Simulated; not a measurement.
## One crystal, many levels of theory: HfS2/HfS2 (1T multilayer)

Wanted: a ladder of band gaps for HfS2/HfS2 (1T multilayer), cheapest first.

Calculated with an electronic-structure code; density functionals, hybrids and G0W0, plane waves, PAW.

**1. The starting structure**

The cell holds 6 atoms: 2 Hf and 4 S. Cell: a = 3.617 Å, b = 3.617 Å, c = 40.600 Å, α = 90.0°, β = 90.0°, γ = 120.0°. Regions: layer 1 (HfS2), 3 atoms (1 Hf and 2 S); layer 2 (HfS2), 3 atoms (1 Hf and 2 S). Vacuum lies along c.

The structure was relaxed with PBE-D3(BJ). At the settings of the band run the largest force is still 0.09 eV/Å. The runs that relaxed it are not among those shown. Spin-orbit coupling is left out unless a step names it. The Coulomb interaction is cut off across the vacuum.

**2. PBE on the 6×6×1 mesh**

The cheap functional maps the bands first; the places of the edges decide which points the dearer methods must see.

This step: DFT, PBE, plane waves, PAW; PAW set soft_1.

File input.yaml:

```yaml
crystal:
  lattice:
    - [3.616616676, 0.0, 0.0]
    - [-1.808308338, 3.1320819172, 0.0]
    - [0.0, 0.0, 40.6]
  atoms:
    - { symbol: Hf, position: [0.0, 0.0, 0.4287755738] }
    - { symbol: S, position: [0.3333333333, 0.6666666667, 0.4645419656] }
    - { symbol: S, position: [0.6666666667, 0.3333333333, 0.3929381299] }
    - { symbol: Hf, position: [0.0, 0.0, 0.5712244262] }
    - { symbol: S, position: [0.3333333333, 0.6666666667, 0.6070618701] }
    - { symbol: S, position: [0.6666666667, 0.3333333333, 0.5354580344] }
  periodic: [true, true, false]
kpoints:
  mp_grid: { grid: [6, 6, 1] }
  band_path:
    path:
      - [0, 0, 0]
      - [0.5, 0, 0]
      - [0.3333333333333, 0.3333333333333, 0]
      - [0, 0, 0]
    npoints: 10
hamiltonian:
  xc: pbe
  pseudopotentials: { kind: paw, paw: { folder: soft_1 } }
scf:
  occupations: { method: fermi_dirac, width: 0.02 }
  n_extra_bands: 6
output:
  eigenvalues: true
  forces: true
  stress: true
  write_density: true
  write_potential: true
  elf: true
  volumetric_format: npy
```

On the command line:

```sh
> dft run input.yaml --threads 3 --pin off --max-ram 92160MiB --backend cuda --events-out ev --progress --plain --runs-dir out --devices 1 --max-vram 13GiB
```

Numbers of over 12 decimals in the logs are rounded to 6 here.

What it wrote:

```text
scf.n_extra_bands = 6 over 38 filled bands (N_el = 76.0): the run solves 44 bands
GPUs: using 1 of 1 available (devices: 1).
Engine: dft, x86_64-unknown-linux-gnu
Pseudopotentials: kind: paw
Pseudopotential: Hf, paw, valence charge 26, recommended cutoff 420 eV (normal), soft_1/Hf.paw
Pseudopotential: S, paw, valence charge 6, recommended cutoff 420 eV (normal), soft_1/S.paw
Functional definition: PBE
  parameter kappa = 0.804
  parameter beta = 0.066725
  exchange = pbe_x(kappa = kappa, mu = beta*pi^2/3)
  correlation = pbe_c(beta = beta)
device memory: the entry about to start is reckoned to put 5.7 GiB on a device that reports 53.1 GiB free (of which the cap on the GPU budget leaves the run 13.0 GiB)
GPU FFT provider: cuFFT
GPU libraries: cuBLAS 13.8.2, cuFFT 12.4.0, cuSOLVER 12.3.4
Crystal: 6 atoms, lattice volume = 459.898 Å³
Basis set: ecut = 420 eV, 8871 PW (Γ), exchange–correlation on 50×50×576 points (8 copies of the dense FFT grid, shifted against one another)
Bands: 44, of which v1, the nominal top of the filled ones, is band 38 counted from 1 (37 counted from 0)
Symmetry: 12 space group operations
Space group: P-3m1 (ITA 164), of the structure as read, at distance tolerance 7.7e-5 Å
k-points: 7 of 36
Non-local potential: Hf, projectors of the file, l = 0: 3, l = 1: 2, l = 2: 2, l = 3: 3
Non-local potential: S, projectors of the file, l = 0: 2, l = 1: 2, l = 2: 1
PAW form: soft (Blöchl's): semilocal exchange-correlation on the pseudo side does not see the compensation charge
PAW one-centre angular grid: Hf, 590 points (default); XC on 64 Gauss nodes
PAW one-centre angular grid: S, 110 points (default); XC on 64 Gauss nodes
Initial density: superposition of atomic densities (neutral atoms: chi_scale 0, normalization atom)
Initial wavefunctions: pseudopotential atomic-orbital guess
GPU buffer pool allocated for 180000 grid points (all kernels)
GPU transforms: local potential and band sums: pruned to the plane-wave sphere, on 25×25×270
Functional: x = pbe(κ = 0.804, μ = 0.219515), c = pbe(β = 0.066725)
SCF iter   1: F=—  HF=-35063.767754 eV  |F-HF|=—  |Δ(HF+E_count)|=         —  Δρ=2.86e-2  dr2=6.04e0  ethr=3.10e-3  ⟨swp⟩=18.0  Hψ=2050  notcnv=0
preconditioner: auto → Resta (q_TF=auto, 2.021 Å⁻¹)  ε∞=2.5  [insulator: Δε(μ)=2.103 eV  Ē_g=10.994 eV  σ=0.020 eV  W_gap=1.00  n_scr=44 (ndim 8)  ℏωp=13.4 eV  f_vac=0.699  D(μ)=0.00/eV (n_scr^D=0)  ε∞_Penn≈2.5  vacuum switching on, ρ_ref=8.8e-3 e/Å³]
SCF iter   2: F=—  HF=-35062.123536 eV  |F-HF|=—  |Δ(HF+E_count)|=    1.64e0  Δρ=1.11e-2  dr2=6.55e-1  ethr=3.10e-3  ⟨swp⟩=4.7  Hψ=788  notcnv=0  defer=14
SCF iter   3: F=—  HF=-35062.011350 eV  |F-HF|=—  |Δ(HF+E_count)|=   1.12e-1  Δρ=5.65e-3  dr2=1.24e-1  ethr=8.62e-4  ⟨swp⟩=3.3  Hψ=687  notcnv=0  defer=14
SCF iter   4: F=—  HF=-35062.009162 eV  |F-HF|=—  |Δ(HF+E_count)|=   2.19e-3  Δρ=2.25e-3  dr2=1.38e-2  ethr=1.63e-4  ⟨swp⟩=3.4  Hψ=693  notcnv=0  defer=14
SCF iter   5: F=—  HF=-35062.012467 eV  |F-HF|=—  |Δ(HF+E_count)|=   3.30e-3  Δρ=4.19e-4  dr2=2.05e-3  ethr=1.82e-5  ⟨swp⟩=2.9  Hψ=678  notcnv=0  defer=14
SCF iter   6: F=—  HF=-35062.011922 eV  |F-HF|=—  |Δ(HF+E_count)|=   5.45e-4  Δρ=2.10e-4  dr2=1.11e-3  ethr=2.70e-6  ⟨swp⟩=3.1  Hψ=728  notcnv=0  defer=14
SCF iter   7: F=—  HF=-35062.011928 eV  |F-HF|=—  |Δ(HF+E_count)|=   5.72e-6  Δρ=1.03e-4  dr2=4.03e-5  ethr=1.45e-6  ⟨swp⟩=2.9  Hψ=451  notcnv=0  defer=14
SCF iter   8: F=—  HF=-35062.012286 eV  |F-HF|=—  |Δ(HF+E_count)|=   3.58e-4  Δρ=3.29e-5  dr2=6.27e-6  ethr=5.30e-8  ⟨swp⟩=3.0  Hψ=732  notcnv=0  defer=14
SCF iter   9: F=—  HF=-35062.012288 eV  |F-HF|=—  |Δ(HF+E_count)|=   2.26e-6  Δρ=1.09e-5  dr2=4.99e-7  ethr=8.25e-9  ⟨swp⟩=2.7  Hψ=585  notcnv=0  defer=14
SCF iter  10: F=-35062.012289 eV  HF=-35062.012289 eV  |F-HF|=1.24e-10  |Δ(HF+E_count)|=   5.64e-7  Δρ=2.54e-6  dr2=3.34e-8  ethr=1.32e-10  ⟨swp⟩=29.7  Hψ=4197  notcnv=0
SCF 1 converged in 10 iterations: F = -35062.012289 eV  dr2 = 3.34e-8
  Residual-converged pass: ⟨swp⟩=1.0  Hψ=336  notcnv=0  max |occ|·‖R‖ = 7.0e-9 eV (tolerance 1.0e-8 eV)  dr2=3.34e-8  dr2_onsite=2.91e-8  max |Δocc| = 2.8e-23
[...]
device memory: the entry about to start is reckoned to put 4.1 GiB on a device that reports 51.4 GiB free (of which the cap on the GPU budget leaves the run 13.0 GiB)
NSCF: frozen V_eff on 31 k-points
SCF converged after 10 iterations
Free energy (F): -35062.012289 eV
Harris-Foulkes:  -35062.012289 eV  (|F-HF|=1.24e-10)
Internal energy: -35062.012289 eV  (E = F + TS)
E sigma→0 (E₀):  -35062.012289 eV
Fermi energy:    -5.755256 eV
--- Per-component energies (eV) ---
  E_band       = -1580.716900
  E_kinetic    = 1232.902200
  E_local      = -324772.529056  (includes V_loc(G=0)·N_el)
  E_nonlocal   = 260.156511
  E_hartree    = 161347.996093
  E_xc         = -888.015793
  E_vxc        = -839.398533  (∫ρ·V_xc dr)
  E_paw        = -17829.684538  (= ΣΔE_a)
  E_vpaw       = -157.807623  (= ΣTr[D̂ρ^β])
  E_aug_tail   = 0.000164  (compensation charges beyond the density's cutoff)
  E_ewald      = 145587.162130
  E_smearing   = -0.000000  (= −TS)
  E_closure    = 0.000000  (closes the sum)
  Σ components = -35062.012289   (vs F -35062.012289, Δ=0.00e0)
--- Forces (eV/Å), atoms counted from 1 ---
  atom   1  Hf    -0.00000000    -0.00000000    -0.07564659
  atom   2  S     -0.00000000    -0.00000000    -0.02875365
  atom   3  S      0.00000000     0.00000000    -0.08633624
  atom   4  Hf     0.00000000     0.00000000     0.07564659
  atom   5  S      0.00000000    -0.00000000     0.08633624
  atom   6  S      0.00000000     0.00000000     0.02875365
  max |Σ_I F_I| component: 2.08e-17 eV/Å
--- 2D stress c σ (N/m, compression-positive) ---
        2.558859      -0.000000       0.000000
       -0.000000       2.558859       0.000000
        0.000000       0.000000       0.000000
  P = ½ c Tr σ = 2.5589 N/m
--- Band table (eV; the first three rows and the last of 7) ---
  k-point 0: bands = [... 34 lower, -6.4062, -6.4062, -6.3208, -6.3208, -4.3109, -4.3109, -4.2836, -4.2836, ... 2 higher]
  k-point 1: bands = [... 34 lower, -7.0805, -7.0087, -6.8933, -6.5508, -4.4493, -4.4264, -3.5252, -3.5143, ... 2 higher]
  k-point 2: bands = [... 34 lower, -7.5054, -7.4749, -7.3374, -7.0430, -4.9866, -4.9191, -2.6258, -2.5734, ... 2 higher]
  k-point 6: bands = [... 34 lower, -8.3467, -8.1519, -8.1519, -8.0211, -3.5918, -3.4828, -2.8498, -2.8498, ... 2 higher]
```

Wall time 6.2 s (1 × NVIDIA H100 80GB HBM3 (shared by 6 runs) with 3 threads of AMD EPYC 7R13 (Zen 3), shared host); peak memory 1.1 GiB; 9.7 s of CPU time.

The column dr2 measures how far the density is from self-consistency, as an energy; F and HF (Harris–Foulkes) agree once it is small.

Numbers from this step:

```yaml
filled_bands: 38
gap: 1.139 eV
valence_top_at: Γ
conduction_bottom_at: M
least_direct_gap: 2.001 eV
cell_height: 40.60 Å
thickness_between_outer_atoms: 8.693 Å
ionisation_potential_top_face: 6.321 eV
electron_affinity_top_face: 5.181 eV
```

The gap is indirect, with the least direct gap 0.86 eV higher.

**3. PBE+SOC on the 6×6×1 mesh**

Spin-orbit coupling can split or shift the edges; a non-collinear run measures by how much.

This step: DFT, PBE with spin-orbit coupling, plane waves, PAW; PAW set soft_1.

input.yaml, the sections that differ from step 2:

```yaml
kpoints:
  mp_grid: { grid: [6, 6, 1] }
  band_path:
    path:
      - [0.0, 0.0, 0.0]
      - [0.5, 0.0, 0.0]
      - [0.3333333333, 0.3333333333, 0.0]
      - [0.25, 0.0, 0.0]
    npoints: 1
hamiltonian:
  xc: pbe
  pseudopotentials: { kind: paw_fr, paw: { folder: soft_1 } }
scf:
  occupations: { method: fermi_dirac, width: 0.02 }
  n_extra_bands: 12
magnetization:
  noncollinear: true
  spin_orbit: true
# crystal, output: as in step 2
```

What it wrote:

```text
[...]
GPUs: using 1 of 1 available (devices: 1).
[...]
non-collinear run that drives no moment, with spin-orbit: no starting moment large enough to seed its density (crystal.atoms[].spin), no starting occupations that ask for one, no magnetisation constraint and no magnetic field, so the semilocal B_xc is pinned to zero
[...]
GPU FFT provider: cuFFT
GPU libraries: cuBLAS 13.8.2, cuFFT 12.4.0, cuSOLVER 12.3.4
Crystal: 6 atoms, lattice volume = 459.898 Å³
Basis set: ecut = 420 eV, 8871 PW (Γ), exchange–correlation on 50×50×576 points (8 copies of the dense FFT grid, shifted against one another)
Bands: 88, of which v1, the nominal top of the filled ones, is band 76 counted from 1 (75 counted from 0)
Symmetry: 12 space group operations + 12 with time reversal
[...]
k-points: 7 of 36
[...]
atom   2  S      0.00000000    -0.00000000    -0.04133540
  atom   3  S     -0.00000000     0.00000000    -0.07362257
  atom   4  Hf     0.00000000     0.00000000     0.07549407
  atom   5  S      0.00000000    -0.00000000     0.07362257
  atom   6  S      0.00000000     0.00000000     0.04133540
  max |Σ_I F_I| component: 2.89e-19 eV/Å
--- 2D stress c σ (N/m, compression-positive) ---
        2.367749       0.000000       0.000000
       -0.000000       2.367749       0.000000
        0.000000       0.000000       0.000000
  P = ½ c Tr σ = 2.3677 N/m
--- Band table (eV; the first three rows and the last of 7) ---
  k-point 0: bands = [... 72 lower, -6.3398, -6.3398, -6.2521, -6.2521, -4.3247, -4.3247, -4.3115, -4.3115, ... 8 higher]
  k-point 1: bands = [... 72 lower, -6.8917, -6.8917, -6.5406, -6.5406, -4.4466, -4.4466, -4.4244, -4.4244, ... 8 higher]
  k-point 2: bands = [... 72 lower, -7.3527, -7.3527, -7.0206, -7.0206, -4.9801, -4.9801, -4.9131, -4.9131, ... 8 higher]
  k-point 6: bands = [... 72 lower, -8.1469, -8.1469, -8.0003, -8.0003, -3.5945, -3.5945, -3.4910, -3.4910, ... 8 higher]
[key lines of the parts left out:]
SCF converged after 10 iterations
Magnetization: |M| = 0.0000 μB,  M = (+0.0000, +0.0000, +0.0000) μB
Free energy (F): -35099.322046 eV
Fermi energy:    -5.724880 eV
```

The job ended after 12 s (1 × NVIDIA H100 80GB HBM3 (shared by 6 runs) with 3 threads; peak memory 1.4 GiB).

This step gave:

```yaml
gap: 1.077 eV
valence_top_at: Γ
conduction_bottom_at: M
least_direct_gap: 1.927 eV
cell_height: 40.60 Å
thickness_between_outer_atoms: 8.693 Å
ionisation_potential_top_face: 6.252 eV
electron_affinity_top_face: 5.175 eV
```

The gap stands −0.06 eV against PBE.

**4. HSE06 on the 6×6×1 mesh**

The screened hybrid is the usual rung above semilocal functionals: a quarter of exact exchange, cut off beyond a few ångström.

This step: DFT, HSE06, plane waves, PAW; PAW set soft_1.

input.yaml, the sections that differ from step 3:

```yaml
hamiltonian:
  xc: hse06
  pseudopotentials: { kind: paw, paw: { folder: soft_1 } }
scf:
  occupations: { method: fixed }
  n_extra_bands: 6
output:
  eigenvalues: true
# crystal, kpoints: as in step 3
# magnetization: removed
```

What it wrote:

```text
[...]
GPUs: using 1 of 1 available (devices: 1).
[...]
davidson cushion auto → on  (no smearing: the cushion is to keep the highest requested band from converging to the state above it; pin scf.eigensolver.cushion to override)
[...]
GPU FFT provider: cuFFT
GPU libraries: cuBLAS 13.8.2, cuFFT 12.4.0, cuSOLVER 12.3.4
Crystal: 6 atoms, lattice volume = 459.898 Å³
Basis set: ecut = 420 eV, 8871 PW (Γ)
[...]
k-point 0: bands = [... 34 lower, -7.0572, -7.0572, -6.9663, -6.9663, -4.0005, -4.0005, -3.9701, -3.9701, ... 2 higher]
  k-point 1: bands = [... 34 lower, -7.7915, -7.6852, -7.5592, -7.2103, -4.1788, -4.1466, -3.1627, -3.1462, ... 2 higher]
  k-point 2: bands = [... 34 lower, -8.2608, -8.2436, -8.0936, -7.7622, -4.7687, -4.7083, -2.1467, -2.0850, ... 2 higher]
  k-point 6: bands = [... 34 lower, -9.2090, -8.9888, -8.9888, -8.8982, -3.2218, -3.0848, -2.4174, -2.4174, ... 2 higher]
  the weakly bound empty levels are not read free of the cell's end (exact_exchange)
[key lines of the parts left out:]
Free energy (F): -35065.308442 eV
Fermi energy:    -6.966340 eV
```

It took 33 s on 1 × NVIDIA H100 80GB HBM3 (shared by 6 runs) with 3 threads; peak memory 1.8 GiB; 41 s of CPU time.

Numbers from this step:

```yaml
gap: 1.972 eV
valence_top_at: Γ
conduction_bottom_at: M
least_direct_gap: 2.931 eV
ionisation_potential_top_face: 6.966 eV
electron_affinity_top_face: 4.994 eV
```

The gap stands +0.83 eV against PBE.

**5. G0W0@PBE, 6×6×1 mesh, 611 empty bands, screening to 70 eV, PAW set soft_1 files**

G0W0 replaces the xc potential by the self-energy, built once from these orbitals. Only a window of levels is corrected, while the sums run over the empty bands that the input names. This step takes PAW set soft_1 files.

This step: G0W0 on PBE, plane waves, PAW; PAW set soft_1.

Changes to input.yaml since step 4:

```diff
@@ -15,11 +15,4 @@
   mp_grid: { grid: [6, 6, 1] }
-  band_path:
-    path:
-      - [0.0, 0.0, 0.0]
-      - [0.5, 0.0, 0.0]
-      - [0.3333333333, 0.3333333333, 0.0]
-      - [0.25, 0.0, 0.0]
-    npoints: 1
 hamiltonian:
-  xc: hse06
+  xc: pbe
   pseudopotentials: { kind: paw, paw: { folder: soft_1 } }
@@ -27,4 +20,8 @@
   occupations: { method: fixed }
-  n_extra_bands: 6
-output:
-  eigenvalues: true
+  convergence: { dr2_threshold: 1.0e-10 }
+gw:
+  n_empty_bands: 611
+  ecut_chi: 70.0
+  qp_bands: [v2, c2]
+  qp_kpoints: band_edges
+  screening: { model: contour_deformation }
```

What it wrote:

```text
GPUs: using 1 of 1 available (devices: 1).
[...]
GPU FFT provider: cuFFT
GPU libraries: cuBLAS 13.8.2, cuFFT 12.4.0, cuSOLVER 12.3.4
Crystal: 6 atoms, lattice volume = 459.898 Å³
Basis set: ecut = 420 eV, 8871 PW (Γ)
Bands: 46, of which v1, the nominal top of the filled ones, is band 38 counted from 1 (37 counted from 0)
[... 1 set-up line as in the run before ...]
[...]
k-points: 7 of 36
[...]
1    40     -4.4261   -10.4575    -4.2434   -15.3287  0.7407    -3.7854    -3.7984  root
[...]
3    37     -7.3695   -18.1399     2.3544   -15.2918  0.7175    -7.8720    -7.8631  root
     3    38     -7.3365   -18.6633     2.3376   -15.8162  0.7264    -7.8546    -7.8460  root
     3    39     -5.1812   -10.2197    -3.7382   -14.5062  0.7460    -4.6248    -4.6330  root
     3    40     -5.1078   -10.3718    -3.7041   -14.6338  0.7448    -4.5412    -4.5498  root
[key lines of the parts left out:]
SCF converged after 14 iterations
Free energy (F): -35062.012416 eV
Fermi energy:    -6.320521 eV
```

It took 36 s on 1 × NVIDIA H100 80GB HBM3 (shared by 6 runs) with 3 threads; peak memory 2.4 GiB.

This step gave:

* bands summed: 649
* plane waves in the screening matrix: 661
* G0W0 gap on the mesh: 2.094 eV
* k of the valence top: 0, 0, 0
* k of the conduction bottom: 0, -0.5, 0
* starting gap on the mesh: 1.139 eV
* least direct G0W0 gap on the computed points: 3.081 eV

The gap on the mesh goes from 1.14 eV to 2.09 eV, a correction of +0.95 eV. Between the two edge states, bare exchange in place of the xc potential would open the gap by 6.56 eV, and correlation takes back 5.60 eV.

**6. All levels together**

Times are wall times on 1 × NVIDIA H100 80GB HBM3 (shared by 6 runs) with 3 threads of AMD EPYC 7R13 (Zen 3), shared host, good to a factor of about two. G0W0 rows are gaps on the mesh, lowered by the amount that the mesh misses the start's edges, a rough step that assumes the same correction there, and left as they are where G0W0 moved an edge. Each GW time includes its own self-consistent start, and the row with a band path holds that path's cost.

```
   level   mesh  empty bands, cutoff  gap (eV)  least direct gap (eV)   time
     PBE  6×6×1                    -      1.14                   2.00  6.2 s
 PBE+SOC  6×6×1                    -      1.08                   1.93   12 s
   HSE06  6×6×1                    -      1.97                   2.93   33 s
G0W0@PBE  6×6×1           611, 70 eV      2.09                      -   36 s
```

**7. Results**

```
PBE              : 1.14 eV
PBE+SOC          : 1.08 eV
HSE06            : 1.97 eV
G0W0@PBE         : 2.09 eV (649 bands)
how G0W0 is read : gap on the mesh, lowered by the amount that the mesh misses the start's edges, a rough step that assumes the same correction there
known limits     : not at the basis limit; coarse mesh for a sheet; no spin-orbit coupling
```

What this shows: The lowest rung within 0.25 eV of G0W0@PBE is HSE06 (1.97 eV). Of the functionals, HSE06 lies nearest G0W0@PBE (−0.12 eV). Spin-orbit coupling changes the PBE gap by −0.06 eV; only rows marked SOC hold it. Bands and cutoff are finite, so the gap is not at the basis limit. The miss can reach some tenths of an eV and take either sign; the mesh is an error of its own. The mesh in the plane is coarse for a sheet; gap and any exciton binding can still move on denser ones.

[Paths, hosts, dates, memory and timing lines, banners, echoed tables and standing remarks are left out of the program output.]

[Logs are printed without paths, hosts, clocks, repeated set-up lines and the standing remarks that a program may print on its own settings, such as how far it seeks lower states.]

[Runs of the session that timed out or met a known fault of the program may be left out.]

[Cells called generated may have been cut or substituted from an entry of the Crystallography Open Database or the Materials Project.]

[Hosts, paths, dates, database ids (printed as entryN), source tags and the programs' standing remarks are cut or masked in the printed files.]
